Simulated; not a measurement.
# Liquid 72SiO2-16K2O-12SrO (mol %) at 1500 K (92 atoms): cost and accuracy of settings, part 2 of 2

Aim: see how far forces, energy, pressure and gap of liquid 72SiO2-16K2O-12SrO (mol %) at 1500 K (92 atoms) move when the settings change, and what each change costs. A setting counts as converged where the r.m.s. difference of forces stays under 1 % of the r.m.s. force.

Kohn-Sham DFT, PBE, PAW (set soft_2), plane waves.

The cell: 23 Si, 10 K, 4 Sr and 55 O. The starting topology of bonds comes from the classical model. Sampling is at Γ alone, for a cell whose shortest periodic width is 11 Å.

So far. Step 3 (Support functions low): Forces differ from the reference by 0.83 meV/Å r.m.s., 0.028 % of their size, well within a tolerance of 1 %; the energy by -4.3 meV/atom. It took 1.8 min and 14 cycles; the reference's time can't be set against it, since the two runs asked for unlike analyses. Step 4 (Cutoff 500 eV): Forces differ from the reference by 0.74 meV/Å r.m.s., 0.025 % of their size, well within a tolerance of 1 %; the energy by -2.8 meV/atom.

## (5) JTH PAW set (1380 eV)

Another set of potentials is tried, to see how much of the result hangs on them. Both sets freeze the same number of core electrons. Besides, the cutoff goes from 420 to 1380 eV.

This step: Kohn-Sham DFT, PBE, PAW (jth set), plane waves.

input.yaml reads:

```yaml
crystal:
  lattice:
    - [11.2919, 0.0, 0.0]
    - [0.0, 11.2919, 0.0]
    - [0.0, 0.0, 11.2919]
  atoms:
    [... the 92 atom lines of step 2 ...]
kpoints:
  mp_grid: { grid: [1, 1, 1] }
hamiltonian:
  xc: pbe
  pseudopotentials: { kind: paw, source: jth }
scf:
  occupations: { method: fixed }
output:
  forces: true
  stress: true
  populations: intrinsic
  dos:
    method: { smearing: { sigma: 0.08 } }
    de: 0.1
    projected: { site_lists: { K: [K], O: [O], Si: [Si], Sr: [Sr] } }
  eigenvalues: true
```

Started as:

```console
dft run input.yaml --threads 8 --pin off --max-ram 15872MiB --backend cpu --events-out ev --progress --plain --runs-dir out
```

Numbers of over 12 decimals in the logs are rounded to 6 here.

The program printed:

```text
Warning: <dir> the checks of this Si dataset prove no rule for summing its radial tables, as where they were carried onto another mesh than they were made on, and Gregory's rule is taken, under which a leading mesh point left out moves its sums only by what lay on the interval it spanned. [...]
Warning: <dir> the checks of this K dataset prove no rule for summing its radial tables, as where they were carried onto another mesh than they were made on, and Gregory's rule is taken, under which a leading mesh point left out moves its sums only by what lay on the interval it spanned. [...]
Warning: <dir> the checks of this Sr dataset prove no rule for summing its radial tables, as where they were carried onto another mesh than they were made on, and Gregory's rule is taken, under which a leading mesh point left out moves its sums only by what lay on the interval it spanned. [...]
Warning: <dir> the checks of this O dataset prove no rule for summing its radial tables, as where they were carried onto another mesh than they were made on, and Gregory's rule is taken, under which a leading mesh point left out moves its sums only by what lay on the interval it spanned. [...]
Sr: projections on atomic orbitals take those of the free atom [Ar 3d10] 4s2 4p6 4d0 5s2, of charge +0.00 (hamiltonian.pseudopotentials.projection_atoms); the dataset's partial waves leave at most 1.9e-6 of an orbital's norm unspanned inside its sphere
[...]
Crystal: 92 atoms, lattice volume = 1439.796 Å³
Basis set: ecut = 1380 eV, 167661 PW (Γ), exchange–correlation on 360×360×360 points (8 copies of the dense FFT grid, shifted against one another)
Bands: 368, of which v1, the nominal top of the filled ones, is band 276 counted from 1 (275 counted from 0)
Symmetry: 1 space group operations
[...]
k-points: 1
[...]
SCF iter   1: F=—  HF=-75492.369176 eV  |F-HF|=—  |Δ(HF+E_count)|=         —  Δρ=8.91e-2  dr2=1.36e2  ethr=3.10e-3  ⟨swp⟩=9.0  Hψ=1830  notcnv=0  defer=88
[...]
SCF iter  14: F=—  HF=-75448.470410 eV  |F-HF|=—  |Δ(HF+E_count)|=   4.12e-7  Δρ=3.14e-6  dr2=1.23e-7  ethr=1.81e-11  ⟨swp⟩=28.0  Hψ=4076  notcnv=0
SCF iter  15: F=-75448.470410 eV  HF=-75448.470410 eV  |F-HF|=2.91e-10  |Δ(HF+E_count)|=   3.35e-8  Δρ=1.16e-6  dr2=1.88e-8  ethr=1.81e-11  ⟨swp⟩=7.0  Hψ=1872  notcnv=0
SCF 1 converged in 15 iterations: F = -75448.470410 eV  dr2 = 1.88e-8
[...]
SCF converged after 15 iterations
Free energy (F): -75448.470410 eV
[...]
Internal energy: -75448.470410 eV  (E = F + TS)
E sigma→0 (E₀):  -75448.470410 eV
Fermi energy:    4.887064 eV
[...]
Σ components = -75448.470410   (vs F -75448.470410, Δ=0.00e0)
--- Forces (eV/Å), atoms counted from 1 ---
  atom   1  Si     3.62105631     5.60409338     9.05675794
  atom   2  Si    -3.46482400    -3.67904537    -1.46635367
  atom   3  Si    -0.76072566    -2.45371612     1.88419991
  atom   4  Si    -0.28725273     1.79586331     8.80532914
[...]
atom  92  O      1.30368365    -0.48662612    -0.79001320
  max |Σ_I F_I| component: 2.27e-5 eV/Å
--- Stress (GPa, compression-positive) ---
        5.366891       0.805341       2.372761
        0.805341       6.075691       1.434478
        2.372761       1.434478       8.392109
  P = ⅓ Tr σ = 6.6116 GPa (66.116 kbar)
--- Band table (eV) ---
[...]
--- intrinsic populations: 92 sites ---
  site symbol       q [e]
     0     Si      2.3978
     1     Si      2.3132
     2     Si      2.2434
[...]
91      O      6.9257
  spilling = -0.000000 (of n_electrons = 552.000000)
```

It took 93 s on 8 threads of Arm Neoverse V2, shared host; peak memory 12 GiB; 12 min of CPU time.

Notices of the run: radial quadrature taken.

Keys that differ from the reference: hamiltonian.pseudopotentials.kind = "paw" and hamiltonian.pseudopotentials.source = "jth".

Forces differ from the reference by 117 meV/Å r.m.s., 4.0 % of their size; the pressure by -1.1 GPa and the gap by +0.0056 eV. It took 93 s and 15 cycles; the reference's time can't be set against it, since the two runs asked for unlike analyses.

## (6) Functional r2SCAN (500 eV)

The meta-GGA r2SCAN uses the kinetic energy density as well as the density and its gradient. Besides, the cutoff goes from 420 to 500 eV.

This step: Kohn-Sham DFT, r2SCAN, PAW (set soft_2), plane waves.

Changes to input.yaml since step 5:

```diff
@@ -10,4 +10,3 @@
 hamiltonian:
-  xc: pbe
-  pseudopotentials: { kind: paw, source: jth }
+  xc: r2scan
 scf:
@@ -17,3 +16,3 @@
   stress: true
-  populations: intrinsic
+  populations: true
   dos:
```

The program printed:

```text
[...]
Crystal: 92 atoms, lattice volume = 1439.796 Å³
Basis set: ecut = 500 eV, 36377 PW (Γ), exchange–correlation on 360×360×360 points (64 copies of the dense FFT grid, shifted against one another)
Bands: 368, of which v1, the nominal top of the filled ones, is band 276 counted from 1 (275 counted from 0)
Symmetry: 1 space group operations
[...]
k-points: 1
[...]
SCF iter   1: F=—  HF=-75703.383566 eV  |F-HF|=—  |Δ(HF+E_count)|=         —  Δρ=7.68e-3  dr2=1.08e0  dr2_τ=7.16e0  ethr=1.77e-3  ⟨swp⟩=5.0  Hψ=1451  notcnv=0  defer=89
[...]
SCF iter  10: F=—  HF=-75705.763415 eV  |F-HF|=—  |Δ(HF+E_count)|=   4.59e-7  Δρ=2.67e-6  dr2=1.27e-7  dr2_τ=1.14e-8  ethr=1.81e-11  ⟨swp⟩=22.0  Hψ=2881  notcnv=0
SCF iter  11: F=-75705.763416 eV  HF=-75705.763416 eV  |F-HF|=1.66e-8  |Δ(HF+E_count)|=   1.18e-7  Δρ=1.17e-6  dr2=2.22e-8  dr2_τ=2.05e-9  ethr=1.81e-11  ⟨swp⟩=5.0  Hψ=1317  notcnv=0
SCF 1 converged in 11 iterations: F = -75705.763416 eV  dr2 = 2.22e-8
[...]
SCF converged after 11 iterations
Free energy (F): -75705.763416 eV
[...]
Internal energy: -75705.763416 eV  (E = F + TS)
E sigma→0 (E₀):  -75705.763416 eV
Fermi energy:    4.554608 eV
[...]
Σ components = -75705.763416   (vs F -75705.763416, Δ=0.00e0)
--- Forces (eV/Å), atoms counted from 1 ---
  atom   1  Si     3.77661698     5.77650507     9.47419719
  atom   2  Si    -3.59131619    -3.72527606    -1.50497099
  atom   3  Si    -0.75648797    -2.41175834     1.92591536
  atom   4  Si    -0.38538643     1.82978479     9.17615658
[...]
atom  92  O      1.27118277    -0.46143277    -0.89672255
  max |Σ_I F_I| component: 1.05e-4 eV/Å
--- Stress (GPa, compression-positive) ---
        2.635393       0.759598       2.515479
        0.759598       3.381372       1.448249
        2.515481       1.448249       5.846189
  P = ⅓ Tr σ = 3.9543 GPa (39.543 kbar)
--- Band table (eV) ---
[...]
--- Löwdin populations: 92 sites ---
  site symbol       q [e]
     0     Si      2.3537
     1     Si      2.2605
     2     Si      2.1906
[...]
91      O      6.8503
  spilling = 0.012226 (of n_electrons = 552.000000)
```

The job ended after 33 s (8 threads; peak memory 4.2 GiB).

Forces differ from the reference by 171 meV/Å r.m.s., 5.8 % of their size; the pressure by -3.7 GPa and the gap by +0.45 eV. It took 33 s and 11 cycles; the reference's time can't be set against it, since the two runs asked for unlike analyses.

## (7) What each setting buys

Each row is set against the plane-wave reference (Kohn-Sham DFT, PBE, PAW (set soft_2), plane waves; r.m.s. force component 2.96 eV/Å). Energies are set beside the reference only for runs with its functional, potentials and electron count. The program adds a Pulay correction for the finite basis to its stress, so pressure follows the cutoff otherwise than in a code without one. Times are for 8 threads of Arm Neoverse V2, shared host. The reference's time includes ELF and grids, which some other runs skip.

| run | Δ force, r.m.s. (meV/Å) | share of r.m.s. force (%) | Δ energy (meV/atom) | Δ pressure (GPa) | Δ gap (eV) | cycles | time | host memory (GiB) |
| --- | --- | --- | --- | --- | --- | --- | --- | --- |
| reference | - | - | - | - | - | 11 | 15 s | 1.8 |
| support functions low | 0.83 | 0.028 | -4.29 | 0.0023 | -2.0e-4 | 14 | 1.8 min | 4.1 |
| cutoff 500 eV | 0.743 | 0.0251 | -2.80 | 0.0085 | 6.0e-4 | 11 | 16 s | 2.3 |
| JTH PAW set (1380 eV) | 117 | 3.96 | - | -1.07 | 0.0056 | 15 | 93 s | 12 |
| functional r2SCAN (500 eV) | 171 | 5.77 | - | -3.73 | 0.446 | 11 | 33 s | 4.2 |

## (8) The reference in detail

The comparisons rest on this run, so its electronic structure is set out here.

Length of the force by element:

| element | coordination | atoms | mean length of the force (eV/Å) | spread | least | most |
| --- | --- | --- | --- | --- | --- | --- |
| K | all | 10 | 1.03 | 0.593 | 0.197 | 2.38 |
| O | all | 55 | 4.09 | 3.15 | 0.339 | 14.5 |
| Si | all | 23 | 5.50 | 3.16 | 0.798 | 12.4 |
| Sr | all | 4 | 1.54 | 0.568 | 0.647 | 2.22 |

Löwdin charges by element (they lack the spilled electrons, 0.074 e an atom on average):

| element | coordination | atoms | mean charge (e) | spread | least | most |
| --- | --- | --- | --- | --- | --- | --- |
| K | all | 10 | 0.866 | 0.0117 | 0.841 | 0.885 |
| O | all | 55 | -0.871 | 0.0874 | -1.06 | -0.769 |
| Si | all | 23 | 1.69 | 0.0613 | 1.53 | 1.80 |
| Sr | all | 4 | 1.81 | 0.0126 | 1.79 | 1.82 |

States in the cell by windows of 1 eV, zero at the Fermi level; the larger projections on atomic orbitals stand beside the total:

| from (eV) | to (eV) | total | O p | Si p | K p |
| --- | --- | --- | --- | --- | --- |
| -14 | -13 | 40.1 | 0.4 | 0.1 | 39.2 |
| -13 | -12 | 3.9 | 0.1 | 0.0 | 3.8 |
| -12 | -11 | 8.3 | 2.8 | 0.2 | 4.1 |
| -11 | -10 | 8.0 | 5.4 | 0.5 | 0.0 |
| -10 | -9 | 12.1 | 8.3 | 1.1 | 0.0 |
| -9 | -8 | 15.8 | 11.6 | 2.3 | 0.0 |
| -8 | -7 | 22.5 | 17.0 | 4.2 | 0.0 |
| -7 | -6 | 17.0 | 13.2 | 2.7 | 0.0 |
| -6 | -5 | 38.9 | 32.2 | 3.4 | 0.1 |
| -5 | -4 | 55.9 | 49.3 | 2.9 | 0.1 |
| -4 | -3 | 58.0 | 52.9 | 2.0 | 0.1 |
| -3 | -2 | 45.2 | 42.1 | 1.0 | 0.1 |
| -2 | -1 | 36.0 | 33.8 | 0.8 | 0.1 |
| -1 | 0 | 15.3 | 14.3 | 0.4 | 0.0 |
| 0 | 1 | 1.4 | 1.3 | 0.0 | 0.0 |
| 1 | 2 | 2.0 | 0.1 | 0.0 | 0.0 |
| 2 | 3 | 2.6 | 0.2 | 0.1 | 0.0 |
| 3 | 4 | 15.7 | 1.3 | 1.6 | 0.0 |
| 4 | 5 | 24.9 | 1.9 | 3.8 | 0.0 |

The curve was stored every 0.10 eV, coarse against its broadening of 0.08 eV, so these counts are rough.

With fixed occupations the program's Fermi level is the highest filled level; weight inside the gap is the broadening of levels at its edges.

Between -26 and -14 eV lie 146 more states.

The stored curve holds about 524 of the 552 electrons; the rest, give or take the few that broadening carries across the Fermi level, lie in deeper levels below its range.

The levels nearest the highest filled one (over half full), pooled over k-points and spins:

| level less the highest filled one (eV) | occupation |
| --- | --- |
| -0.562 | 2 |
| -0.441 | 2 |
| -0.410 | 2 |
| -0.283 | 2 |
| -0.247 | 2 |
| 0 | 2 |
| 1.71 | 0 |
| 2.80 | 0 |
| 3.00 | 0 |
| 3.29 | 0 |
| 3.47 | 0 |
| 3.56 | 0 |

Electrostatic potential energy in the bc plane at fractional x = 0.577, with atoms of Si and K and Sr and O within 0.2 Å of it. With pseudopotentials it is smooth inside the atoms' cores, unlike the true potential.

Ten even steps from '0' (-52 eV) to '9' (9 eV), each cell a mean:
```
99999999999999999841158656535999
99998788899999876652368766535999
99983137999999742267899888889999
99972137999999741258999999999999
99987689999999876678999999999999
99999999999999999999999998899999
99999999999999999999999875578999
99999999999999999999999731147999
99999999999999999999999731147999
99999999999999999999999875578999
99999999999999999999999999999999
99987887899886336999999998999999
98632467799984115999999953589999
78400058999998558999999942389998
88510268999999999999999987788999
99876678999999999999999999888999
99996225889999998777899999999999
99996223535899986311589999999999
89999764001589984000178999999988
47899985101589984000278999998743
04799997546899987544789999997300
03799997458999999888899999987200
36899997458999999999999999998621
88999999899999999985688878888887
```
Columns run along b (11.3 Å; values clipped at the 3rd and 97th percentile), rows up along c (11.3 Å). Atoms in or near the plane, at fractional coordinates: Si at (0.29, 0.20), Si at (0.13, 0.42), K at (0.80, 0.66), Sr at (0.58, 0.21), Sr at (0.97, 0.11), O at (0.18, 0.28), O at (0.61, 0.96), O at (0.16, 0.86), O at (0.46, 0.48).

Valence density in the bc plane at fractional x = 0.577, with atoms of Si and K and Sr and O within 0.2 Å of it. It is the smooth field of the valence electrons, not physical close to the nuclei.

Ten steps, logarithmic in the rise over the least value, from '_' (0.0 e/Å³) to '@' (6.3 e/Å³), each cell a mean:
```
______..::::::----::::..........--++%%@@@@##++--==**##%%##++--..
____::--++**++==::......::::::::--++##@@%%**==--==**##%%##++::..
__..--**%%@@%%**--......::::------==++++++==::::--==++++++--..__
__..--**@@@@%%**--..__..::--======------::........::::::....____
__..::==**##**==::______..--======----::..______......__________
__....::::::::..________..::------::::::..____..::--::::________
__......__________________................__..--++****++--..____
____________________________________________::++##%%%%##++::____
____________________________________________::++##%%%%##++::____
____________........____..........__________..--++****++--..____
____......::--------::::::======--::..________..::----::..______
::::::::----++****==----==**%%%%**==..______..--==++++--......::
======----==++****==----++%%@@@@%%==::______::++##%%%%++--::--==
**++==::..--======--::::--**%%##**--..____..::++%%@@%%**----==**
++++==----====--::..__....::----::..________..--++****==----==++
--------++****++--....................______....::------::::::--
....::==##@@@@##++--::::::::....::--====--..__....::::::::......
____..==##@@@@%%++----==----::--++######**--......::----::....__
::....::==******==::--====----==**%%######++::....::----::::::--
**==::..::::------::--------::--**########==..__....::::--++**##
##**--......--==++++==--::....::==++****==::..______....==######
%%**==..__::==**%%##++--..______..::::::::..______....::==######
**++::..__::==**%%##++--..________..------::......::::::--++####
--::..____..--==++++--::________..--**####++--::--==++++++======
```
Columns run along b (11.3 Å), rows up along c (11.3 Å). Atoms in or near the plane, at fractional coordinates: Si at (0.29, 0.20), Si at (0.13, 0.42), K at (0.80, 0.66), Sr at (0.58, 0.21), Sr at (0.97, 0.11), O at (0.18, 0.28), O at (0.61, 0.96), O at (0.16, 0.86), O at (0.46, 0.48).

Mean Löwdin charges: K +0.87, O -0.87, Si +1.69, Sr +1.81 e (they miss 1.2 % of the electrons, so they add up to more than the cell's charge).

## (9) Distances and neighbours

These statistics describe the geometry on which the runs were made.

Density 2.62 g/cm³, 15.65 Å³ an atom.

g(r), total and by pair (bins of 0.2 Å):

| r (Å) | total | O-O | O-Si | O-K | O-Sr | Si-Si | Si-K |
| --- | --- | --- | --- | --- | --- | --- | --- |
| 1.40 | 0.76 | 0.00 | 2.54 | 0.00 | 0.00 | 0.00 | 0.00 |
| 1.60 | 3.05 | 0.00 | 10.22 | 0.00 | 0.00 | 0.00 | 0.00 |
| 1.80 | 0.94 | 0.00 | 3.14 | 0.00 | 0.00 | 0.00 | 0.00 |
| 2.00 | 0.04 | 0.00 | 0.12 | 0.00 | 0.00 | 0.00 | 0.00 |
| 2.20 | 0.00 | 0.00 | 0.00 | 0.00 | 0.00 | 0.00 | 0.00 |
| 2.40 | 0.92 | 1.73 | 0.07 | 1.06 | 2.74 | 0.00 | 0.00 |
| 2.60 | 1.61 | 3.67 | 0.00 | 1.71 | 1.16 | 0.00 | 0.00 |
| 2.80 | 1.24 | 2.22 | 0.06 | 1.95 | 1.62 | 0.80 | 0.00 |
| 3.00 | 0.84 | 0.59 | 0.20 | 1.49 | 1.75 | 2.83 | 0.81 |
| 3.20 | 0.86 | 0.51 | 0.53 | 0.72 | 1.54 | 3.84 | 1.43 |
| 3.40 | 0.83 | 0.76 | 0.62 | 0.71 | 0.68 | 0.93 | 1.94 |
| 3.60 | 0.76 | 0.52 | 1.07 | 0.39 | 1.21 | 0.17 | 0.98 |
| 3.80 | 1.16 | 0.69 | 2.08 | 0.72 | 0.54 | 0.16 | 1.54 |
| 4.00 | 1.06 | 0.90 | 1.29 | 0.79 | 0.99 | 0.28 | 2.02 |
| 4.20 | 1.30 | 0.73 | 1.90 | 1.48 | 1.18 | 0.73 | 1.99 |
| 4.40 | 1.00 | 0.94 | 1.23 | 0.91 | 1.22 | 0.90 | 0.26 |
| 4.60 | 0.98 | 1.13 | 0.76 | 1.03 | 0.98 | 1.31 | 0.58 |
| 4.80 | 0.95 | 1.18 | 0.63 | 1.09 | 0.91 | 1.29 | 0.64 |
| 5.00 | 1.07 | 1.30 | 0.85 | 1.09 | 1.15 | 1.45 | 0.40 |
| 5.20 | 0.96 | 1.32 | 0.55 | 0.85 | 1.45 | 1.11 | 0.45 |
| 5.40 | 1.08 | 1.27 | 0.87 | 1.42 | 0.91 | 0.74 | 1.29 |

A closer look about Sr37, one of the 4 Sr atoms: 11 atoms, nearest first, numbered in the order of the input, with positions taken from that point.

| atom | x | y | z | distance (Å) | Löwdin charge (e) | Fx | Fy | Fz (eV/Å) |
| --- | --- | --- | --- | --- | --- | --- | --- | --- |
| Sr37 | 0.00 | 0.00 | 0.00 | 0.00 | 1.82 | -0.94 | 1.39 | 0.00 |
| O61 | -0.15 | -2.06 | 1.18 | 2.38 | -1.01 | -3.57 | 2.58 | -3.82 |
| O56 | -2.26 | 0.95 | -0.52 | 2.50 | -1.00 | 2.70 | 0.15 | 0.59 |
| O81 | 0.45 | 2.35 | -1.71 | 2.94 | -1.04 | -2.49 | -9.58 | -10.63 |
| O40 | -0.21 | 3.06 | 0.60 | 3.13 | -1.03 | -2.77 | -1.41 | 2.46 |
| O62 | -2.57 | -1.78 | -0.35 | 3.15 | -0.84 | -1.28 | 1.95 | 1.55 |
| O70 | -1.67 | 0.63 | 2.80 | 3.32 | -1.00 | 0.17 | -0.62 | -3.18 |
| Si9 | 0.86 | -2.42 | 2.23 | 3.40 | 1.69 | 0.96 | -3.90 | 5.25 |
| Si19 | -3.43 | -0.08 | -0.45 | 3.46 | 1.53 | -1.94 | -1.67 | 0.77 |
| Si1 | 0.60 | 3.33 | -0.72 | 3.46 | 1.58 | 3.69 | 5.94 | 9.32 |
| O86 | -1.40 | -1.99 | -2.58 | 3.55 | -0.81 | 1.71 | -1.05 | -0.62 |

## (10) Outcome

```json
{
 "free energy per atom": "-820.2547 eV/atom",
 "pressure": "7.685 GPa",
 "r.m.s. force component": "2.96 eV/Å",
 "gap (highest filled to lowest empty level)": "1.71 eV",
 "wall time of the 5 DFT runs": "4.5 min"
}
```

**Reading.** Tightening the reference moves its forces by 0.025 % with a cutoff of 500 eV, within the tolerance. No finished run tests a denser k-mesh on its own, so convergence there is open. Of the other numerical variants, support functions low (0.028 %) stays within 1 % of the reference. Among the changes of functional, dispersion, potentials or spin set against this reference, functional r2SCAN (500 eV) moves the forces most, by 171 meV/Å r.m.s. (5.8 %). At 92 atoms the run with support functions low takes roughly 7.3 times the time of plane waves (whose run also made extra analyses, so the like-for-like ratio is larger), in 14 SCF cycles against 11. Differences between support functions and plane waves include what basis error the plane-wave run still has.

Between filled and empty levels lie 1.71 eV (at Γ alone); a semilocal functional tends to put such gaps too low. In a disordered cell it changes from sample to sample and from frame to frame.

Caveats: The force components of 3.0 eV/Å r.m.s. reflect the temperature of the frame as well as the gap between the generating potential and DFT. The stress is far from hydrostatic: its diagonal is 6.4, 7.2, 9.4 GPa, compression counted positive. The pressure of 7.7 GPa is that of one thermal frame, in which the classical model's bond lengths enter as well as the volume, without the kinetic term.

[Logs are printed without paths, hosts, clocks, repeated set-up lines and the standing remarks that a program may print on its own settings, such as how far it seeks lower states.]

[Hosts, paths, dates, database ids (printed as entryN), source tags and the programs' standing remarks are cut or masked in the printed files.]
